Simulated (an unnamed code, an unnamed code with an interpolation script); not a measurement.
# From a coarse GW mesh to bands everywhere: ThSO (P4/nmm)

G0W0 gives levels on a mesh alone; what do the bands of ThSO (P4/nmm) look like between the points?

Calculated with the unnamed code; LDA, Wannier functions and G0W0, plane waves, PAW.

## (1) The starting structure

Symmetry: P4/nmm, No. 129, tetragonal system. Conventional cell: a = 3.963 Å, b = 3.963 Å, c = 6.746 Å, α = 90.00°, β = 90.00°, γ = 90.00°. Nearest to Th lie 4 O at 2.40 Å and 6 S at 2.99 to 3.73 Å. S has 6 Th at 2.99 to 3.73 Å nearest. Nearest to O lie 4 Th at 2.40 Å. Farther neighbours and most contacts between anions are not listed.

The cell and positions come from the Crystallography Open Database and are kept as given unless a step says otherwise. Spin-orbit coupling is left out unless a step names it.

## (2) LDA bands

Levels along a band path, at the cheap level, show where the edges lie and whether the meshes to come will hold them.

This step: DFT, LDA, plane waves, PAW; PAW set soft_1.

The input, input.yaml:

```yaml
crystal:
  lattice:
    - [3.963, 0.0, 0.0]
    - [0.0, 3.963, 0.0]
    - [0.0, 0.0, 6.746]
  atoms:
    - { symbol: Th, position: [0.0, 0.5, 0.2] }
    - { symbol: Th, position: [0.5, 0.0, 0.8] }
    - { symbol: S, position: [0.0, 0.5, 0.647] }
    - { symbol: S, position: [0.5, 0.0, 0.353] }
    - { symbol: O, position: [0.0, 0.0, 0.0] }
    - { symbol: O, position: [0.5, 0.5, 0.0] }
kpoints:
  mp_grid: { grid: [4, 4, 4] }
  band_path:
    path:
      - [[0.0, 0.0, 0.0], [0.0, 0.5, 0.0], [0.5, 0.5, 0.0], [0.0, 0.0, 0.0], [0.0, 0.0, 0.5], [0.0, 0.5, 0.5], [0.5, 0.5, 0.5], [0.0, 0.0, 0.5]]
      - [[0.0, 0.5, 0.0], [0.0, 0.5, 0.5]]
      - [[0.5, 0.5, 0.0], [0.5, 0.5, 0.5]]
    npoints: 10
hamiltonian:
  xc: lda
  pseudopotentials: { kind: paw, paw: { folder: soft_1 }, xc_functional: pbe }
scf:
  occupations: { method: fermi_dirac, width: 0.02 }
  n_extra_bands: 56
output:
  eigenvalues: true
  fatbands: true
  write_density: true
  write_potential: true
  elf: true
  volumetric_format: npy
```

On the command line:

```bash
$ dft run input.yaml --threads 8 --pin off --max-ram 18432MiB --backend cpu --events-out ev --progress --plain --runs-dir out
```

Numbers of over 12 decimals in the logs are rounded to 6 here.

The log of the run:

```text
Th: projections on atomic orbitals take those of the free atom [Xe 4f14 5d10] 5f0 6s2 6p6 6d2 7s2, of charge +0.00 (hamiltonian.pseudopotentials.projection_atoms); the dataset's partial waves leave at most 9.7e-5 of an orbital's norm unspanned inside its sphere
scf.n_extra_bands = 56 over 24 filled bands (N_el = 48.0): the run solves 80 bands
Engine: dft, x86_64-unknown-linux-gnu
Pseudopotentials: kind: paw
Pseudopotential: Th, paw, valence charge 12, recommended cutoff 420 eV (normal), soft_1/Th.paw
Pseudopotential: S, paw, valence charge 6, recommended cutoff 420 eV (normal), soft_1/S.paw
Pseudopotential: O, paw, valence charge 6, recommended cutoff 420 eV (normal), soft_1/O.paw
Functional definition: SPW92
  exchange = slater_x
  correlation = pw_c
Crystal: 6 atoms, lattice volume = 105.948 Å³
Basis set: ecut = 420 eV, 2079 PW (Γ)
Bands: 80, of which v1, the nominal top of the filled ones, is band 24 counted from 1 (23 counted from 0)
Symmetry: 16 space group operations
Space group: P4/nmm (ITA 129), of the structure as read, at distance tolerance 4.7e-5 Å
k-points: 18 of 64
Non-local potential: Th, projectors of the file, l = 0: 3, l = 1: 2, l = 2: 2, l = 3: 3
Non-local potential: S, projectors of the file, l = 0: 2, l = 1: 2, l = 2: 1
Non-local potential: O, projectors of the file, l = 0: 2, l = 1: 2, l = 2: 1
PAW form: soft (Blöchl's): semilocal exchange-correlation on the pseudo side does not see the compensation charge
PAW frozen core: Th, regenerated for the run's functional, and the local potential with it (the file was generated under x = pbe(κ = 0.804, μ = 0.219515), c = pbe(β = 0.066725))
PAW frozen core: S, regenerated for the run's functional, and the local potential with it (the file was generated under x = pbe(κ = 0.804, μ = 0.219515), c = pbe(β = 0.066725))
PAW frozen core: O, regenerated for the run's functional, and the local potential with it (the file was generated under x = pbe(κ = 0.804, μ = 0.219515), c = pbe(β = 0.066725))
PAW one-centre angular grid: Th, 590 points (default); XC on 64 Gauss nodes
PAW one-centre angular grid: S, 110 points (default); XC on 64 Gauss nodes
PAW one-centre angular grid: O, 110 points (default); XC on 64 Gauss nodes
Initial density: superposition of atomic densities (chi_scale 0.1, normalization cell, long waves kept (reshape's long-wave potential 0.11 eV rms))
Initial wavefunctions: pseudopotential atomic-orbital guess
Functional: x = slater, c = lda
SCF iter   1: F=—  HF=-28618.282555 eV  |F-HF|=—  |Δ(HF+E_count)|=         —  Δρ=6.63e-2  dr2=6.91e0  ethr=3.10e-3  ⟨swp⟩=5.6  Hψ=6649  notcnv=0  defer=381
preconditioner: auto → Resta (q_TF=auto, 2.391 Å⁻¹)  ε∞=2.3  [insulator: Δε(μ)=0.720 eV  Ē_g=20.703 eV  σ=0.020 eV  W_gap=1.00  n_scr=20 (ndim 8)  ℏωp=23.9 eV  f_vac=0.000  D(μ)=0.00/eV (n_scr^D=0)  ε∞_Penn≈2.3]
SCF iter   2: F=—  HF=-28617.388462 eV  |F-HF|=—  |Δ(HF+E_count)|=   8.94e-1  Δρ=3.20e-2  dr2=1.77e0  ethr=3.10e-3  ⟨swp⟩=2.0  Hψ=1760  notcnv=0  defer=889
SCF iter   3: F=—  HF=-28617.065282 eV  |F-HF|=—  |Δ(HF+E_count)|=   3.23e-1  Δρ=4.13e-3  dr2=4.99e-2  ethr=3.10e-3  ⟨swp⟩=2.1  Hψ=965  notcnv=0  defer=890
SCF iter   4: F=—  HF=-28617.052031 eV  |F-HF|=—  |Δ(HF+E_count)|=   1.33e-2  Δρ=1.49e-3  dr2=2.93e-3  ethr=1.04e-4  ⟨swp⟩=2.8  Hψ=1774  notcnv=0  defer=886
SCF iter   5: F=—  HF=-28617.051127 eV  |F-HF|=—  |Δ(HF+E_count)|=   9.04e-4  Δρ=3.40e-4  dr2=1.39e-4  ethr=6.10e-6  ⟨swp⟩=2.8  Hψ=1202  notcnv=0  defer=886
SCF iter   6: F=—  HF=-28617.051101 eV  |F-HF|=—  |Δ(HF+E_count)|=   2.63e-5  Δρ=5.22e-5  dr2=3.31e-6  ethr=2.90e-7  ⟨swp⟩=2.6  Hψ=914  notcnv=0  defer=886
SCF iter   7: F=—  HF=-28617.051105 eV  |F-HF|=—  |Δ(HF+E_count)|=   4.00e-6  Δρ=8.74e-6  dr2=6.42e-8  ethr=2.08e-10  ⟨swp⟩=10.9  Hψ=11147  notcnv=0
SCF iter   8: F=-28617.051105 eV  HF=-28617.051105 eV  |F-HF|=6.44e-10  |Δ(HF+E_count)|=   6.78e-9  Δρ=1.14e-6  dr2=1.70e-9  ethr=1.34e-10  ⟨swp⟩=1.0  Hψ=2430  notcnv=0
SCF 1 converged in 8 iterations: F = -28617.051105 eV  dr2 = 1.70e-9
[...]
NSCF: frozen V_eff on 93 k-points
SCF converged after 8 iterations
Free energy (F): -28617.051105 eV
Harris-Foulkes:  -28617.051105 eV  (|F-HF|=6.44e-10)
Internal energy: -28617.051105 eV  (E = F + TS)
E sigma→0 (E₀):  -28617.051105 eV
Fermi energy:    12.605596 eV
--- Per-component energies (eV) ---
  E_band       = 43.432385
  E_kinetic    = 997.170995
  E_local      = -1742.412162  (includes V_loc(G=0)·N_el)
  E_nonlocal   = 482.863464
  E_hartree    = 612.890122
  E_xc         = -1507.665530
  E_vxc        = -712.370744  (∫ρ·V_xc dr)
  E_paw        = -24433.746503  (= ΣΔE_a)
  E_vpaw       = -207.601326  (= ΣTr[D̂ρ^β])
  E_aug_tail   = 0.001566  (compensation charges beyond the density's cutoff)
  E_ewald      = -3027.134862
  E_core_change = 0.981805  (= ΣΔE_core)
  E_smearing   = -0.000000  (= −TS)
  E_closure    = -0.000000  (closes the sum)
  Σ components = -28617.051105   (vs F -28617.051105, Δ=0.00e0)
--- Band table (eV; the first three rows and the last of 18) ---
  k-point 0: bands = [... 20 lower, 10.2533, 12.0110, 12.0110, 12.1882, 13.0230, 14.4321, 15.0681, 15.2756, ... 52 higher]
  k-point 1: bands = [... 20 lower, 10.5141, 11.6343, 11.7874, 11.7874, 13.2303, 14.2324, 15.0868, 15.3261, ... 52 higher]
  k-point 2: bands = [... 20 lower, 10.9035, 10.9035, 11.4188, 11.4188, 13.7067, 13.7615, 15.1136, 15.3300, ... 52 higher]
  k-point 17: bands = [... 20 lower, 10.9943, 10.9943, 11.0614, 11.0614, 15.1164, 15.1164, 15.1679, 15.1679, ... 52 higher]
```

Wall time 5.2 s (8 threads of AMD EPYC 7B13 (Zen 3), shared host); peak memory 0.9 GiB.

This step gave:

- filled bands: 24
- gap: 0.8349 eV
- valence top at: Γ
- conduction bottom at: Γ
- least direct gap: 0.8349 eV

The gap is direct, at Γ.

The electronic bands at the labelled points (eV, zero at the top of the highest nominally filled band):

| point | band 21 | band 22 | band 23 | band 24 | band 25 | band 26 | band 27 | band 28 |
| --- | --- | --- | --- | --- | --- | --- | --- | --- |
| Γ | -1.93 | -0.18 | -0.18 | 0.00 | 0.83 | 2.24 | 2.88 | 3.09 |
| halfway | -2.13 | -1.68 | -1.06 | -0.61 | 1.95 | 2.61 | 3.10 | 3.20 |
| X | -2.14 | -2.14 | -1.46 | -1.46 | 2.79 | 2.79 | 3.35 | 3.35 |
| halfway | -1.56 | -1.56 | -1.28 | -1.28 | 2.84 | 2.84 | 3.03 | 3.03 |
| M | -1.95 | -1.95 | -1.26 | -1.26 | 2.74 | 2.74 | 3.30 | 3.30 |
| halfway | -1.89 | -1.57 | -1.08 | -0.73 | 2.47 | 3.08 | 3.11 | 3.12 |
| Γ | -1.93 | -0.18 | -0.18 | 0.00 | 0.83 | 2.24 | 2.88 | 3.09 |
| halfway | -1.67 | -0.55 | -0.40 | -0.40 | 1.04 | 2.04 | 2.90 | 3.14 |
| Z | -1.28 | -1.28 | -0.77 | -0.77 | 1.52 | 1.57 | 2.93 | 3.14 |
| halfway | -1.55 | -1.51 | -0.98 | -0.46 | 2.21 | 2.33 | 3.05 | 3.06 |
| R | -1.94 | -1.94 | -1.21 | -1.21 | 2.78 | 2.78 | 3.28 | 3.28 |
| halfway | -1.63 | -1.63 | -1.33 | -1.33 | 2.88 | 2.88 | 3.15 | 3.15 |
| A | -1.19 | -1.19 | -1.13 | -1.13 | 2.93 | 2.93 | 2.98 | 2.98 |
| halfway | -2.06 | -1.48 | -0.99 | -0.78 | 2.69 | 2.99 | 3.00 | 3.01 |
| Z | -1.28 | -1.28 | -0.77 | -0.77 | 1.52 | 1.57 | 2.93 | 3.14 |
| jump to X | -2.14 | -2.14 | -1.46 | -1.46 | 2.79 | 2.79 | 3.35 | 3.35 |
| halfway | -2.04 | -2.04 | -1.32 | -1.32 | 2.79 | 2.79 | 3.35 | 3.35 |
| R | -1.94 | -1.94 | -1.21 | -1.21 | 2.78 | 2.78 | 3.28 | 3.28 |
| jump to M | -1.95 | -1.95 | -1.26 | -1.26 | 2.74 | 2.74 | 3.30 | 3.30 |
| halfway | -1.50 | -1.50 | -1.23 | -1.23 | 2.80 | 2.80 | 3.15 | 3.15 |
| A | -1.19 | -1.19 | -1.13 | -1.13 | 2.93 | 2.93 | 2.98 | 2.98 |

Electrostatic potential energy in the ac plane at fractional y = 0.000, with atoms of Th and S and O within 0.2 Å of it. With pseudopotentials it is smooth inside the atoms' cores, unlike the true potential.

Values in eV, 23 rows by 14 columns, each cell a mean:
```
-32 -24  -4  10   7   1  -4  -6  -3   3   8   9 -12 -26
-16  -8   6   7  -1 -16 -28 -32 -26 -11   2   8   3 -11
 11  12   9   1 -18 -44 -57 -60 -55 -36 -11   4  11  12
 14  13   7  -4 -30 -57 -63 -63 -62 -50 -21   0  10  13
 14  12   7  -6 -33 -59 -63 -63 -63 -53 -24  -1   9  13
 14  12   8  -3 -26 -53 -62 -63 -61 -45 -18   1  10  13
 14  13  10   3 -10 -31 -45 -49 -42 -24  -5   6  11  14
 15  14  12   8   2  -7 -16 -19 -14  -4   4  10  13  15
 16  16  14  12  10   6   4   3   4   7  10  13  15  16
 17  17  16  15  13  12  11  11  11  12  14  15  16  17
 17  17  17  16  15  13  12  12  12  14  15  16  17  17
 17  17  17  16  14   9   4   2   5  11  14  16  17  17
 17  17  16  14   9  -6 -19 -23 -17   0  11  15  17  17
 16  16  16  12   0 -24 -29 -26 -30 -17   5  14  16  16
 16  16  15  11  -4 -28 -24 -17 -27 -22   2  13  15  16
 15  15  15  12   0 -24 -29 -25 -30 -17   5  13  15  15
 14  14  15  13   7  -9 -22 -25 -20  -2  10  14  15  14
 14  14  15  15  13   9   3   1   5  10  14  15  15  14
 14  14  15  15  15  14  13  12  13  15  15  15  15  14
 13  14  15  16  16  16  15  15  16  16  16  16  15  13
 -5   3  13  15  16  15  15  15  15  15  16  15  11   0
-28 -21   1  14  14  13  13  13  13  14  14  12  -8 -24
-40 -29  -8  12  12  10   8   8   9  11  13   9 -16 -32
```
Columns run along a (4.0 Å; values clipped at the 3rd and 97th percentile), rows up along c (6.7 Å). Atoms in or near the plane, at fractional coordinates: Th at (0.50, 0.80), S at (0.50, 0.35), O at (0.00, 0.00).

ELF in the ac plane at fractional y = 0.000, with atoms of Th and S and O within 0.2 Å of it. It is the smooth field of the valence electrons, not physical close to the nuclei.

Ten even steps from '_' (0.03) to '@' (0.89), each cell a mean:
```
**%%%%++::==**##**--::**%%##
%%%%##--==##@@@@@@**--==%%%%
##**----##%%**++##%%**--==**
--::..++%%**..__::%%%%--..::
____..**%%++____..##%%==____
____..++%%##--..==%%%%==____
______--##%%%%%%%%%%**::____
______..--**%%%%%%**--______
________..::====--::________
________..::------..________
______::==**##%%##**--..____
____..==##@@@@@@@@%%##--..__
____--##%%@@%%%%@@@@%%**::__
__..++%%@@##--::==%%@@##==..
__::**%%@@**____..##@@%%++..
__::**%%@@##--..==%%@@%%==..
__..==##@@@@##**%%@@@@**--__
____..==##%%@@@@@@%%**--..__
::......--**######++--......
**++--..__::----::..__..==**
%%%%**--..__________..==##%%
##%%%%**::__________--##%%%%
--##%%**::__......__--##%%**
```
Columns run along a (4.0 Å), rows up along c (6.7 Å). Atoms in or near the plane, at fractional coordinates: Th at (0.50, 0.80), S at (0.50, 0.35), O at (0.00, 0.00).

## (3) Wannier functions (O:2p S:3p Th:5f) on 8×8×8

Localised functions give a small Hamiltonian that interpolates between mesh points at no cost.

This step: maximally localised Wannier functions, LDA, plane waves, PAW; PAW set soft_1.

input.yaml, the sections that differ from step 2:

```yaml
kpoints:
  mp_grid: { grid: [4, 4, 4] }
scf:
  occupations: { method: fixed }
  n_extra_bands: 56
output:
  wannier:
    kmesh: [8, 8, 8]
    projections:
      - { species: O, l: p, shell: 2 }
      - { species: S, l: p, shell: 3 }
      - { species: Th, l: f, shell: 5 }
    minimise: true
    write_hr: true
    seedname: w
    conv_tol: 1.0e-06
    max_iter: 20000
    stability_check: false
    disentanglement:
      window: [6.35, 19.54]
      frozen_window: [6.35, 15.62]
      conv_tol: 1.0e-08
# crystal, hamiltonian: as in step 2
```

The log of the run:

```text
[...]
Crystal: 6 atoms, lattice volume = 105.948 Å³
Basis set: ecut = 420 eV, 2079 PW (Γ)
Bands: 80, of which v1, the nominal top of the filled ones, is band 24 counted from 1 (23 counted from 0)
Symmetry: 16 space group operations
[...]
k-points: 18 of 64
[...]
SCF iter   1: F=—  HF=-28618.282858 eV  |F-HF|=—  |Δ(HF+E_count)|=         —  Δρ=6.64e-2  dr2=6.92e0  ethr=3.10e-3  ⟨swp⟩=4.2  Hψ=4965  notcnv=0  defer=862
[...]
SCF iter   8: F=-28617.051105 eV  HF=-28617.051105 eV  |F-HF|=4.57e-8  |Δ(HF+E_count)|=   3.99e-7  Δρ=8.12e-6  dr2=7.99e-8  ethr=2.08e-10  ⟨swp⟩=12.9  Hψ=11393  notcnv=0
SCF 1 converged in 8 iterations: F = -28617.051105 eV  dr2 = 7.99e-8
[...]
NSCF: frozen V_eff on 79 k-points
the Wannier pass solved 79 of the 512 points of its mesh, and has the states at the others by symmetry: states obtained by the crystal's operations at points that were solved too leave a residual of 6.28e-13 eV (read by the count's bands and the next), within 6.67e-6 eV
SCF converged after 8 iterations
Free energy (F): -28617.051105 eV
[...]
Internal energy: -28617.051105 eV  (E = F + TS)
E sigma→0 (E₀):  -28617.051105 eV
Fermi energy:    12.188208 eV
[...]
--- Band table (eV; the first three rows and the last of 18) ---
  k-point 0: bands = [... 20 lower, 10.2533, 12.0110, 12.0110, 12.1882, 13.0230, 14.4320, 15.0679, 15.2755, ... 52 higher]
  k-point 1: bands = [... 20 lower, 10.5142, 11.6344, 11.7874, 11.7874, 13.2303, 14.2324, 15.0867, 15.3260, ... 52 higher]
  k-point 2: bands = [... 20 lower, 10.9035, 10.9035, 11.4188, 11.4188, 13.7066, 13.7614, 15.1135, 15.3299, ... 52 higher]
  k-point 17: bands = [... 20 lower, 10.9943, 10.9943, 11.0615, 11.0615, 15.1163, 15.1163, 15.1678, 15.1678, ... 52 higher]
Wannier search: line search 1 of at most 20000: gauge-dependent spread (as the search counts it) 8.7886405 Å², largest recent change 1.2e0 Å² against conv_tol 1.0e-6 Å², 0 stops escaped
[...]
```

The job ended after 34 s (8 threads; peak memory 1.9 GiB; 3.1 min of CPU time).

This step gave:

```
gauge-invariant spread     : 46.23 Å²
diagonal spread            : 0.04890 Å²
off-diagonal spread        : 5.341 Å²
total spread               : 51.62 Å²
least projectability       : 0.3091
localisation steps         : 1071
disentanglement steps      : 305
r.m.s. interpolation error : 5.58e-4 eV
r.m.s. error near the gap  : 7.76e-4 eV
```

Near the gap the model misses directly solved bands by 0.8 meV r.m.s. and by 6 meV at most in the window tested. This tests the starting bands, not the corrections carried with them.

Wannier functions, by row:

```csv
function,x (Å),y (Å),z (Å),spread (Å²),nearest atom,distance (Å)
1,0,0,0,1.549,O5,0
2,0,0,-0.154,1.588,O5,0.154
3,0,0,0.154,1.588,O5,0.154
4,1.981,1.982,0,1.549,O6,0
5,1.982,1.982,0.154,1.588,O6,0.154
6,1.981,1.981,-0.154,1.588,O6,0.154
7,0,1.982,4.094,2.499,S3,0.271
8,0,1.982,4.534,2.49,S3,0.169
9,0,1.981,4.534,2.49,S3,0.169
10,1.981,0,2.652,2.499,S4,0.271
11,1.981,0,2.212,2.49,S4,0.169
12,1.982,0,2.212,2.49,S4,0.169
13,0,1.982,1.006,1.911,Th1,0.343
14,0,1.982,1.7,2.184,Th1,0.351
15,0,1.981,1.7,2.184,Th1,0.351
16,0,1.982,1.635,2.083,Th1,0.286
17,0,1.981,1.223,1.879,Th1,0.126
18,0,1.981,1.308,1.682,Th1,0.041
19,0,1.981,1.308,1.682,Th1,0.041
20,1.981,0,5.74,1.911,Th2,0.343
21,1.982,0,5.046,2.184,Th2,0.351
22,1.982,0,5.046,2.184,Th2,0.351
23,1.981,0,5.111,2.083,Th2,0.286
24,1.982,0,5.523,1.879,Th2,0.126
25,1.982,0,5.438,1.682,Th2,0.041
26,1.981,0,5.438,1.682,Th2,0.041
```

Frozen up to 3.43 eV; above it the model need not follow the bands. Electronic bands along the path, in eV, zero at the valence-band top:

(Unchanged from step 2.)

The same for Kohn-Sham, solved directly:

| point | band 21 | band 22 | band 23 | band 24 | band 25 | band 26 | band 27 | band 28 |
| --- | --- | --- | --- | --- | --- | --- | --- | --- |
| Γ | -1.93 | -0.18 | -0.18 | 0.00 | 0.83 | 2.24 | 2.88 | 3.09 |
| X | -2.14 | -2.14 | -1.46 | -1.46 | 2.79 | 2.79 | 3.35 | 3.35 |
| M | -1.95 | -1.95 | -1.26 | -1.26 | 2.74 | 2.74 | 3.30 | 3.30 |
| Γ | -1.93 | -0.18 | -0.18 | 0.00 | 0.83 | 2.24 | 2.88 | 3.09 |
| Z | -1.28 | -1.28 | -0.77 | -0.77 | 1.52 | 1.57 | 2.93 | 3.14 |
| R | -1.94 | -1.94 | -1.21 | -1.21 | 2.78 | 2.78 | 3.28 | 3.28 |
| A | -1.19 | -1.19 | -1.13 | -1.13 | 2.93 | 2.93 | 2.98 | 2.98 |
| Z | -1.28 | -1.28 | -0.77 | -0.77 | 1.52 | 1.57 | 2.93 | 3.14 |
| X | -2.14 | -2.14 | -1.46 | -1.46 | 2.79 | 2.79 | 3.35 | 3.35 |
| R | -1.94 | -1.94 | -1.21 | -1.21 | 2.78 | 2.78 | 3.28 | 3.28 |
| M | -1.95 | -1.95 | -1.26 | -1.26 | 2.74 | 2.74 | 3.30 | 3.30 |
| A | -1.19 | -1.19 | -1.13 | -1.13 | 2.93 | 2.93 | 2.98 | 2.98 |

(Part 1 of 2 ends here.)

[Paths, hosts, dates, memory and timing lines, banners, echoed tables and standing remarks are left out of the program output.]

[Logs are printed without paths, hosts, clocks, repeated set-up lines and the standing remarks that a program may print on its own settings, such as how far it seeks lower states.]

[Runs of the session that timed out or met a known fault of the program may be left out.]

[Hosts, paths, dates, database ids (printed as entryN), source tags and the programs' standing remarks are cut or masked in the printed files.]
